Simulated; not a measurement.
# The perfect InAs wire along [110], 8 atoms a period, H-terminated

What gap, if any, does the InAs wire along [110], 8 atoms a period, H-terminated have, and how does it change with the functional and under strain?

Main program and level: unnamed code; DFT PBE, plane waves, PAW; relaxation of a wire's period; PAW set soft_1, in the first sound run; inputs show where later runs differ.

This is a report of a sequence of runs, with most program output left out.

## (1) The structure

The cell holds 16 atoms: 4 As, 8 H and 4 In. Its edges and angles: a = 16.460 Å, b = 14.084 Å, c = 4.377 Å, α = 90.0°, β = 90.0°, γ = 90.0°. Vacuum lies along a and b. The structure's axis is c.

## (2) Relaxing the period

Band widths follow the bond lengths, so the wire is relaxed first. The atoms and the third cell vector are free; the box across stays fixed as vacuum. A Fermi-Dirac smearing is set since the result may be a metal. The pressure printed is a third of the stress's trace over the whole box, vacuum included; only the stress along the axis is relaxed.

input.yaml

```yaml
crystal:
  lattice:
    - [16.46, 0.0, 0.0]
    - [0.0, 14.084, 0.0]
    - [0.0, 0.0, 4.3769909755]
  atoms:
    - { symbol: As, position: [0.363012362, 0.499990017, 0.0] }
    - { symbol: H, position: [0.394592953, 0.758571344, 0.0] }
    - { symbol: In, position: [0.457028158, 0.655378791, 0.0] }
    - { symbol: In, position: [0.457028158, 0.344601244, 0.0] }
    - { symbol: As, position: [0.739075546, 0.499990017, 0.0] }
    - { symbol: H, position: [0.79344328, 0.589848701, 0.0] }
    - { symbol: H, position: [0.79344328, 0.410131334, 0.0] }
    - { symbol: H, position: [0.206561361, 0.60318257, 0.5] }
    - { symbol: H, position: [0.206561361, 0.396797464, 0.5] }
    - { symbol: In, position: [0.268996566, 0.499990017, 0.5] }
    - { symbol: As, position: [0.551043954, 0.655378791, 0.5] }
    - { symbol: As, position: [0.551043954, 0.344601244, 0.5] }
    - { symbol: H, position: [0.605411689, 0.745237474, 0.5] }
    - { symbol: H, position: [0.605411689, 0.25474256, 0.5] }
    - { symbol: In, position: [0.64505975, 0.499990017, 0.5] }
    - { symbol: H, position: [0.394592953, 0.241408691, 0.0] }
kpoints:
  mp_grid: { grid: [1, 1, 19] }
scf:
  occupations: { method: fermi_dirac, width: 0.05 }
hamiltonian:
  xc: pbe
  pseudopotentials: { kind: paw, paw: { folder: soft_1 } }
relax:
  cell: { fix: [a, b, alpha, beta, gamma] }
  max_steps: 45
  f_tol: 0.03
```

On the command line:

```bash
$ dft run input.yaml --threads 4 --pin off --max-ram 16384MiB --backend cpu --events-out ev --progress --plain --runs-dir out
```

It took 1.9 min on 4 threads of Arm Neoverse V1, shared host; peak memory 2 GiB; 7.6 min of CPU time.

Step by step:

```csv
step,energy less that of the first step (eV),largest force component (eV/Å),pressure (GPa),volume (Å³)
1,0.0000,0.9778,-0.25,1014.69
2,-0.3047,0.9624,-0.02,1021.01
3,-0.4178,0.0904,0.04,1028.14
4,-0.4270,0.0915,0.03,1039.45
5,-0.4291,0.0160,0.00,1039.99
6*,-0.4322,0.0161,0.01,1039.99
```

Relaxation steps marked * repeat the geometry before them on a plane-wave basis chosen anew for their cell, so energy and pressure can jump there.

Forces are held to the 4 operations that the run works with; a distortion that breaks them can't arise in this run.

```csv
cell as run,before,after,change
c (Å),4.377,4.486,+2.5 %
```

The atoms that moved most (Å, along periodic axes as changes of fractional coordinates times the final cell, across vacuum about the mean position):

```csv
atom,dx,dy,dz,length
H8,0.234,0.108,0.000,0.257
H9,0.234,-0.108,0.000,0.257
H16,0.177,-0.139,0.000,0.225
H2,0.177,0.139,0.000,0.225
H14,-0.017,0.186,0.000,0.187
H13,-0.017,-0.186,0.000,0.187
As11,-0.110,-0.086,0.000,0.140
As12,-0.110,0.086,0.000,0.140
```

This step gave:

| Quantity | Value |
| --- | --- |
| cell length along the wire | 4.486 Å |

The cell's length comes to 4.486 Å with spin left out.

## (3) The wire at its relaxed period

This step: DFT PBE, plane waves, PAW; bands of a perfect wire; PAW set soft_1.

At the relaxed period the bands are computed along the axis; those that cross an energy going forward count the channels that a perfect wire would open there.

input.yaml

```yaml
crystal:
  lattice:
    - [16.46, 0.0, 0.0]
    - [0.0, 14.084, 0.0]
    - [0.0, 0.0, 4.4861532531]
  atoms:
    - { symbol: As, position: [0.363490058, 0.5, 0.0] }
    - { symbol: H, position: [0.405324137, 0.76845417, 0.0] }
    - { symbol: In, position: [0.449338429, 0.656248608, 0.0] }
    - { symbol: In, position: [0.449338429, 0.343751392, 0.0] }
    - { symbol: As, position: [0.731016208, 0.5, 0.0] }
    - { symbol: H, position: [0.792079571, 0.580878239, 0.0] }
    - { symbol: H, position: [0.792079571, 0.419121761, 0.0] }
    - { symbol: H, position: [0.220764251, 0.610826739, 0.5] }
    - { symbol: H, position: [0.220764251, 0.389173261, 0.5] }
    - { symbol: In, position: [0.267409997, 0.5, 0.5] }
    - { symbol: As, position: [0.544341354, 0.649312582, 0.5] }
    - { symbol: As, position: [0.544341354, 0.350687418, 0.5] }
    - { symbol: H, position: [0.604378982, 0.732019309, 0.5] }
    - { symbol: H, position: [0.604378982, 0.267980691, 0.5] }
    - { symbol: In, position: [0.637937304, 0.5, 0.5] }
    - { symbol: H, position: [0.405324137, 0.23154583, 0.0] }
kpoints:
  mp_grid: { grid: [1, 1, 18] }
  band_path: { path: ["Γ", Z], npoints: 90 }
scf:
  occupations: { method: fermi_dirac, width: 0.05 }
hamiltonian:
  xc: pbe
  pseudopotentials: { kind: paw, paw: { folder: soft_1 } }
output:
  dos: { e_range: [-5, 4] }
  write_potential: true
  write_density: true
  volumetric_format: npy
```

It took 2.4 min on 4 threads; peak memory 4.1 GiB.

Numbers from this step:

```
band gap : 1.278 eV
```

The electronic bands at the labelled points (eV, zero at the Fermi level; v1 is the highest filled band, c1 the lowest empty one):

```csv
point,v4,v3,v2,v1,c1,c2,c3,c4
Γ,-1.57,-1.46,-1.32,-0.65,0.63,1.39,1.52,2.00
halfway,-1.90,-1.69,-1.60,-1.06,1.67,2.19,2.31,2.41
Z,-2.05,-1.88,-1.67,-1.65,1.76,2.00,2.46,2.50
```

The gap is 1.28 eV, with spin left out.

On this path the gap is direct, 1.28 eV, with the valence top at Γ and the conduction bottom at Γ.

## (4) Levels at the same atoms, cutoff 500 eV, k-mesh 1×1×14

This step: DFT r2SCAN, plane waves, PAW; bands of a perfect wire at the PBE geometry; PAW set soft_1.

The atoms stay at the PBE geometry and the functional changes. r2SCAN also reads the kinetic-energy density; it often gives larger moments and wider gaps than PBE, at a higher cost. Against the first PBE run of this kind, the cutoff is 500 eV against 420 and the mesh along the wire has 14 points against 18.

Edit input.yaml of step 3 so:

```diff
@@ -23,3 +23,3 @@
 kpoints:
-  mp_grid: { grid: [1, 1, 18] }
+  mp_grid: { grid: [1, 1, 14] }
   band_path: { path: ["Γ", Z], npoints: 90 }
@@ -28,8 +28,3 @@
 hamiltonian:
-  xc: pbe
+  xc: r2scan
   pseudopotentials: { kind: paw, paw: { folder: soft_1 } }
-output:
-  dos: { e_range: [-5, 4] }
-  write_potential: true
-  write_density: true
-  volumetric_format: npy
```

It took 4.7 min on 4 threads; peak memory 6.5 GiB; 18 min of CPU time.

Numbers from this step:

```yaml
band_gap: 1.564 eV
```

The electronic bands at the labelled points (eV, zero at the Fermi level; v1 is the highest filled band, c1 the lowest empty one):

```csv
point,v4,v3,v2,v1,c1,c2,c3,c4
Γ,-1.73,-1.66,-1.45,-0.79,0.78,1.59,1.73,2.22
halfway,-2.10,-1.85,-1.78,-1.21,1.90,2.36,2.58,2.65
Z,-2.27,-2.06,-1.83,-1.82,1.97,2.22,2.66,2.69
```

The gap is 1.56 eV, against 1.28 eV under PBE at the relaxed period.

## (5) Another level of theory, level HSE06, cutoff 420 eV

This step: DFT HSE06, plane waves, PAW; levels of a perfect wire at the PBE geometry; PAW set soft_1.

The atoms stay at the PBE geometry and the functional changes. HSE06 mixes in a quarter of short-range exact exchange, which removes part of the self-interaction that closes gaps; it is dear, so the mesh is thinner and no path is run. Against the first PBE run of this kind, the mesh along the wire has 7 points against 18.

Edit input.yaml of step 4 so:

```diff
@@ -23,4 +23,3 @@
 kpoints:
-  mp_grid: { grid: [1, 1, 14] }
-  band_path: { path: ["Γ", Z], npoints: 90 }
+  mp_grid: { grid: [1, 1, 7] }
 scf:
@@ -28,3 +27,3 @@
 hamiltonian:
-  xc: r2scan
+  xc: hse06
   pseudopotentials: { kind: paw, paw: { folder: soft_1 } }
```

Elapsed: 3.9 min, on 4 threads; peak memory 2.7 GiB; 15 min of CPU time.

Numbers from this step:

```yaml
band_gap: 1.912 eV
```

The gap is 1.91 eV, against 1.28 eV under PBE at the relaxed period.

## (6) Two-component spinors, k-mesh 1×1×12

This step: DFT PBE, plane waves, fully relativistic PAW; bands of a perfect wire with spin-orbit coupling; PAW set soft_1.

Spin-orbit coupling mixes the spins and splits bands that cross or touch without it, so it can open or close channels. Fully relativistic datasets take the place of the scalar ones. Against the first PBE run of this kind, the mesh along the wire has 12 points against 18.

Edit input.yaml of step 5 so:

```diff
@@ -23,3 +23,4 @@
 kpoints:
-  mp_grid: { grid: [1, 1, 7] }
+  mp_grid: { grid: [1, 1, 12] }
+  band_path: { path: ["Γ", Z], npoints: 90 }
 scf:
@@ -27,3 +28,6 @@
 hamiltonian:
-  xc: hse06
-  pseudopotentials: { kind: paw, paw: { folder: soft_1 } }
+  xc: pbe
+  pseudopotentials: { kind: paw_fr, paw: { folder: soft_1 } }
+magnetization:
+  noncollinear: true
+  spin_orbit: true
```

It took 24 min on 4 threads; peak memory 11 GiB; 1.6 h of CPU time.

Numbers from this step:

| Item | Value |
| --- | --- |
| band gap | 1.257 eV |

The gap is 1.26 eV, against 1.28 eV under PBE at the relaxed period, with no moment.

## (7) Cost and result by level

Times are for 4 threads of Arm Neoverse V1, shared host. The runs compared:

```csv
no.,run,band gap (eV),time,memory (GiB)
1,lead,1.278,2.4 min,4.1
2,levels,1.564,4.7 min,6.5
3,levels,1.912,3.9 min,2.7
4,SOC,1.257,24 min,11
```

## (8) Strain along the wire, period over the relaxed period 0.97, k-mesh 1×1×14

This step: DFT PBE, plane waves, PAW; relaxation at a fixed period; PAW set soft_1.

The period is set to 0.97 times the relaxed one and the atoms relax within it: strain changes bond lengths and angles, which shifts the bands against each other. Against the first PBE run of this kind, the mesh along the wire has 14 points against 18.

The cell differs from the one that the last finished run ended in (c 4.486 → 4.352 Å).

Edit input.yaml of step 6 so:

```diff
@@ -4,3 +4,3 @@
     - [0.0, 14.084, 0.0]
-    - [0.0, 0.0, 4.4861532531]
+    - [0.0, 0.0, 4.3515686555]
   atoms:
@@ -23,3 +23,3 @@
 kpoints:
-  mp_grid: { grid: [1, 1, 12] }
+  mp_grid: { grid: [1, 1, 14] }
   band_path: { path: ["Γ", Z], npoints: 90 }
@@ -29,5 +29,7 @@
   xc: pbe
-  pseudopotentials: { kind: paw_fr, paw: { folder: soft_1 } }
-magnetization:
-  noncollinear: true
-  spin_orbit: true
+  pseudopotentials: { kind: paw, paw: { folder: soft_1 } }
+relax:
+  max_steps: 40
+  f_tol: 0.02
+output:
+  stress: true
```

Elapsed: 2.8 min, on 4 threads; peak memory 4.1 GiB; 11 min of CPU time.

The steps of the relaxation:

```csv
step,energy less that of the first step (eV),largest force component (eV/Å)
1,0.0000,0.2852
2,-0.0029,0.2296
3,-0.0296,0.0431
4,-0.0300,0.0087
```

Forces are held to the 4 operations that the run works with; a distortion that breaks them can't arise in this run.

The atoms that moved most (Å):

```csv
atom,dx,dy,dz,length
As5,0.088,0.000,0.000,0.088
H6,0.081,0.005,0.000,0.081
H7,0.081,-0.005,0.000,0.081
H9,-0.081,0.006,0.000,0.081
H8,-0.081,-0.006,0.000,0.081
In10,-0.068,0.000,0.000,0.068
H2,-0.040,-0.005,0.000,0.040
H16,-0.040,0.005,0.000,0.040
```

The relaxed structure:

```xyz
16
Lattice="16.4600 0.0000 0.0000 0.0000 14.0840 0.0000 0.0000 0.0000 4.3516" Properties=species:S:1:pos:R:3
As    5.9689    7.0420    0.0000
H     6.6316   10.8180    0.0000
In    7.3714    9.2461    0.0000
In    7.3714    4.8379    0.0000
As   12.1201    7.0420    0.0000
H    13.1185    8.1861    0.0000
H    13.1185    5.8979    0.0000
H     3.5530    8.5972    2.1758
H     3.5530    5.4868    2.1758
In    4.3332    7.0420    2.1758
As    8.9914    9.1403    2.1758
As    8.9914    4.9437    2.1758
H     9.9622   10.3183    2.1758
H     9.9622    3.7657    2.1758
In   10.5333    7.0420    2.1758
H     6.6316    3.2660    0.0000
```

Numbers from this step:

| Item | Value |
| --- | --- |
| band gap | 1.214 eV |

The electronic bands at the labelled points (eV, zero at the Fermi level; v1 is the highest filled band, c1 the lowest empty one):

```csv
point,v4,v3,v2,v1,c1,c2,c3,c4
Γ,-1.63,-1.48,-1.45,-0.61,0.61,1.36,1.51,2.02
halfway,-2.11,-1.84,-1.73,-1.25,1.50,1.96,2.10,2.27
Z,-2.13,-2.02,-1.89,-1.85,1.49,1.71,2.22,2.28
```

The gap is 1.21 eV, against 1.28 eV under PBE at the relaxed period.

## (9) Strain along the wire, period over the relaxed period 1.1, k-mesh 1×1×13

The period is set to 1.1 times the relaxed one and the atoms relax within it: strain changes bond lengths and angles, which shifts the bands against each other. Against the first PBE run of this kind, the mesh along the wire has 13 points against 18.

The cell differs from the one that the last finished run ended in (c 4.352 → 4.935 Å).

Edit input.yaml of step 8 so:

```diff
@@ -4,3 +4,3 @@
     - [0.0, 14.084, 0.0]
-    - [0.0, 0.0, 4.3515686555]
+    - [0.0, 0.0, 4.9347685784]
   atoms:
@@ -23,3 +23,3 @@
 kpoints:
-  mp_grid: { grid: [1, 1, 14] }
+  mp_grid: { grid: [1, 1, 13] }
   band_path: { path: ["Γ", Z], npoints: 90 }
```

The job ended after 3.1 min (4 threads; peak memory 4.6 GiB; 12 min of CPU time).

Relaxation path:

```csv
step,energy less that of the first step (eV),largest force component (eV/Å)
1,0.0000,0.6616
2,-0.0664,0.6748
3,-0.1934,0.0704
4,-0.1960,0.0285
5,-0.1965,0.0112
```

Forces are held to the 4 operations that the run works with; a distortion that breaks them can't arise in this run.

The atoms that moved most (Å):

```csv
atom,dx,dy,dz,length
As5,-0.271,0.000,0.000,0.271
H8,0.265,0.023,0.000,0.266
H9,0.265,-0.023,0.000,0.266
H7,-0.247,0.014,0.000,0.248
H6,-0.247,-0.014,0.000,0.248
In10,0.209,0.000,0.000,0.209
H2,0.155,0.020,0.000,0.156
H16,0.155,-0.020,0.000,0.156
```

The relaxed structure:

```xyz
16
Lattice="16.4600 0.0000 0.0000 0.0000 14.0840 0.0000 0.0000 0.0000 4.9348" Properties=species:S:1:pos:R:3
As    6.0185    7.0420    0.0000
H     6.8263   10.8432    0.0000
In    7.4725    9.2260    0.0000
In    7.4725    4.8580    0.0000
As   11.7611    7.0420    0.0000
H    12.7902    8.1671    0.0000
H    12.7902    5.9169    0.0000
H     3.8992    8.6256    2.4674
H     3.8992    5.4584    2.4674
In    4.6106    7.0420    2.4674
As    8.8525    9.1471    2.4674
As    8.8525    4.9369    2.4674
H     9.8647   10.2936    2.4674
H     9.8647    3.7904    2.4674
In   10.4108    7.0420    2.4674
H     6.8263    3.2408    0.0000
```

This step gave:

| Quantity | Value |
| --- | --- |
| band gap | 1.166 eV |

The gap is 1.17 eV, against 1.28 eV under PBE at the relaxed period.

## (10) Outcome

```yaml
cell_length_pbe: 4.486 Å
gap_pbe: 1.28 eV
gap_r2scan: 1.56 eV
gap_hse06: 1.91 eV
gap_with_spin_orbit_coupling: 1.26 eV
gap_period_scaled_by_0p97: 1.21 eV
gap_period_scaled_by_1p1: 1.17 eV
```

**Reading.** Under PBE the cell's length is 4.49 Å, and a gap of 1.28 eV makes it a semiconductor. At the relaxed period the wire is gapped under every functional, from 1.28 eV (PBE) to 1.91 eV (HSE06). Weak screening in one dimension makes quasiparticle gaps larger than the semilocal gaps, as a rule. Strain matters: under PBE the gap goes from 1.28 eV to 1.21 eV at 0.97 times the period and 1.17 eV at 1.1 times the period. Plain hydrogen on a compound's surface is a simple closure: it may leave surface states, and facets that end in unlike atoms put a field across the wire, both of which shrink the gap. A hybrid's gap is read on a coarse mesh, without a band path.

[Logs are printed without paths, hosts, clocks, repeated set-up lines and the standing remarks that a program may print on its own settings, such as how far it seeks lower states.]

[Hosts, paths, dates, database ids (printed as entryN), source tags and the programs' standing remarks are cut or masked in the printed files.]
